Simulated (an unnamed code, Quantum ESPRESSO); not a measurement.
## YHf (Pm-3m): faulty phonon inputs

Aim: a sound run on YHf (Pm-3m), then inputs with one fault each.

Method: DFT LDA, scalar-relativistic, plane waves, JTH PAW pseudopotentials, in Quantum ESPRESSO 7.5.

Most raw output is cut from this account.

The structure was built from a prototype and need not be the compound's stable phase.

### 1. The starting structure

It takes space group Pm-3m (No. 221, cubic). The conventional cell has a = 3.647 Å, b = 3.647 Å, c = 3.647 Å, α = 90.00°, β = 90.00°, γ = 90.00°. Nearest to Hf lie 8 Y at 3.16 Å. Y has 8 Hf at 3.16 Å nearest. Farther neighbours are not listed.

### 2. Ground state

Perturbation theory inherits every error of the wavefunctions, so the threshold is set near the limit of the arithmetic. Occupations are smeared.

Input file scf.in:

```
&control
   calculation = 'scf'
   prefix = 'x'
   outdir = './tmp'
   pseudo_dir = './pseudo'
   tprnfor = .true.
   tstress = .true.
/
&system
   ibrav = 0
   nat = 2
   ntyp = 2
   ecutwfc = 40.0
   ecutrho = 200.0
   occupations = 'smearing'
   smearing = 'gaussian'
   degauss = 0.02
/
&electrons
   conv_thr = 1.0d-12
   mixing_beta = 0.7
   electron_maxstep = 100
/
ATOMIC_SPECIES
 Hf    178.4900  Hf.upf
 Y      88.9058  Y.upf
CELL_PARAMETERS angstrom
     3.647002944    0.000000000    0.000000000
     0.000000000    3.647002944    0.000000000
     0.000000000    0.000000000    3.647002944
ATOMIC_POSITIONS crystal
 Hf     0.000000000   0.000000000   0.000000000
 Y      0.500000000   0.500000000   0.500000000
K_POINTS automatic
 8 8 8 0 0 0
```

On the command line:

```console
> OMP_NUM_THREADS=1 mpirun -n 4 pw.x -nk 4 -in scf.in > scf.out
```

Elapsed: 5.9 s, on 4 MPI ranks of Arm Neoverse V1, shared host.

Read from the output:

* volume per atom: 24.25 Å³
* pressure: -0.077 GPa
* gap on the k-mesh: 0 eV

The cell stands at -0.077 GPa, close enough for phonons.

### 3. Phonons on a q mesh

Linear response treats each wavevector in the unit cell, with no supercell; the 2×2×2 mesh fixes the range of the force constants to be had.

Input file ph.in:

```
phonons
&inputph
   prefix = 'x'
   outdir = './tmp'
   fildyn = 'x.dyn'
   tr2_ph = 1.0d-18
   alpha_mix(1) = 0.4
   nmix_ph = 8
   ldisp = .true.
   nq1 = 2
   nq2 = 2
   nq3 = 2
/
```

On the command line:

```console
> OMP_NUM_THREADS=1 mpirun -n 4 ph.x -nk 4 -in ph.in > ph.out
```

It took 8.2 min on 4 MPI ranks; 33 min of CPU time.

Numbers from this step:

| Property | Result |
| --- | --- |
| largest acoustic frequency at the zone centre before the sum rule | 1.93 cm⁻¹ |
| highest optical zone-centre mode (no LO-TO term) | 148.4 cm⁻¹ |
| lowest optical zone-centre mode | 148.4 cm⁻¹ |
| lowest mode on the q mesh (acoustic ones at the zone centre apart) | -93.54 cm⁻¹ |

Frequencies (cm⁻¹) at each irreducible wavevector; negative means imaginary. Frequencies by wavevector:

| q (fractions) | star | mode 1 | mode 2 | mode 3 | mode 4 | mode 5 | mode 6 |
| --- | --- | --- | --- | --- | --- | --- | --- |
| 0 0 0 | 1 | 1.93 | 1.93 | 1.93 | 148.4 | 148.4 | 148.4 |
| 0 0 -0.5 | 3 | -18.13 | 77.67 | 77.67 | 103 | 103 | 122.1 |
| 0 -0.5 -0.5 | 3 | -93.54 | -93.54 | 78.31 | 91.11 | 137.1 | 137.1 |
| -0.5 -0.5 -0.5 | 1 | -58.41 | -58.41 | -58.41 | 90.07 | 90.07 | 90.07 |

The acoustic modes at Γ come out as far as 1.9 cm⁻¹ from zero, where they should vanish, a small numerical error.

### 4. Self-consistent run for the response: one k-point

A fault is put into the input on purpose.

scf.in, as its differences from that of step 2:

```diff
@@ -19,5 +19,5 @@
 &electrons
-   conv_thr = 1.0d-12
+   conv_thr = 1.0d-10
    mixing_beta = 0.7
-   electron_maxstep = 100
+   electron_maxstep = 60
 /
@@ -34,2 +34,2 @@
 K_POINTS automatic
- 8 8 8 0 0 0
+ 1 1 1 0 0 0
```

On the command line:

```console
> OMP_NUM_THREADS=1 mpirun -n 4 pw.x -nk 1 -in scf.in > scf.out
```

Wall time 1.7 s (4 MPI ranks); 6.4 s of CPU time.

The run ended normally, but on settings that are not sound.

The fault: one k-point; the pressure is -28.18 GPa against -0.077 GPa in the sound run.

One point can't stand for the zone of a small cell; the mesh has to be converged.

### 5. Response at one wavevector: one k-point

The response is run on the faulty ground state of the step before.

Input file ph.in:

```
phonons
&inputph
   prefix = 'x'
   outdir = './tmp'
   fildyn = 'b.dyn'
   tr2_ph = 1.0d-18
   alpha_mix(1) = 0.4
   nmix_ph = 8
   niter_ph = 50
/
0.500000000000 0.000000000000 0.000000000000
```

On the command line:

```console
> OMP_NUM_THREADS=1 mpirun -n 4 ph.x -nk 1 -in ph.in > ph.out
```

Elapsed: 9.8 s, on 4 MPI ranks; 39 s of CPU time.

The program raised no error, yet the settings are not those of a careful run.

The fault: one k-point; the modes run from -560 to 494 cm⁻¹, where the sound run has -18 to 122 cm⁻¹.

One point can't stand for the zone of a small cell; the mesh has to be converged.

### 6. Self-consistent run for the response: a potential file that isn't there

scf.in, as its differences from that of step 4:

```diff
@@ -24,3 +24,3 @@
 ATOMIC_SPECIES
- Hf    178.4900  Hf.upf
+ Hf    178.4900  Hf.UPF
  Y      88.9058  Y.upf
@@ -34,2 +34,2 @@
 K_POINTS automatic
- 1 1 1 0 0 0
+ 8 8 8 0 0 0
```

On the command line:

```console
> OMP_NUM_THREADS=1 mpirun -n 4 pw.x -nk 4 -in scf.in > scf.out
```

The job ended after 0.48 s (4 MPI ranks).

The program refused the input: “Error in routine readpp (1): file ./pseudo/Hf.UPF not found”.

The fault: a potential file that isn't there.

File names are case-sensitive and are looked up in pseudo_dir.

### 7. What came out

```yaml
one_k_point_pw_x: ran to the end; the pressure is -28.18 GPa against -0.077 GPa in the sound run
one_k_point_ph_x: ran to the end; the modes run from -560 to 494 cm⁻¹, where the sound run has -18 to 122 cm⁻¹
a_potential_file_that_isn_t_there_pw_x: refused: Error in routine readpp (1): file ./pseudo/Hf.UPF not found
```

**Reading.** An error message ends the chain for a potential file that isn't there. It runs on without an error for one k-point; there the results, not the exit status, have to be read.

[Host names and launcher messages were left out of these logs when they were recorded.]

[Logs are printed without paths, hosts, clocks, repeated set-up lines and the standing remarks that a program may print on its own settings, such as how far it seeks lower states.]

[Hosts, paths, dates, database ids (printed as entryN), source tags and the programs' standing remarks are cut or masked in the printed files.]
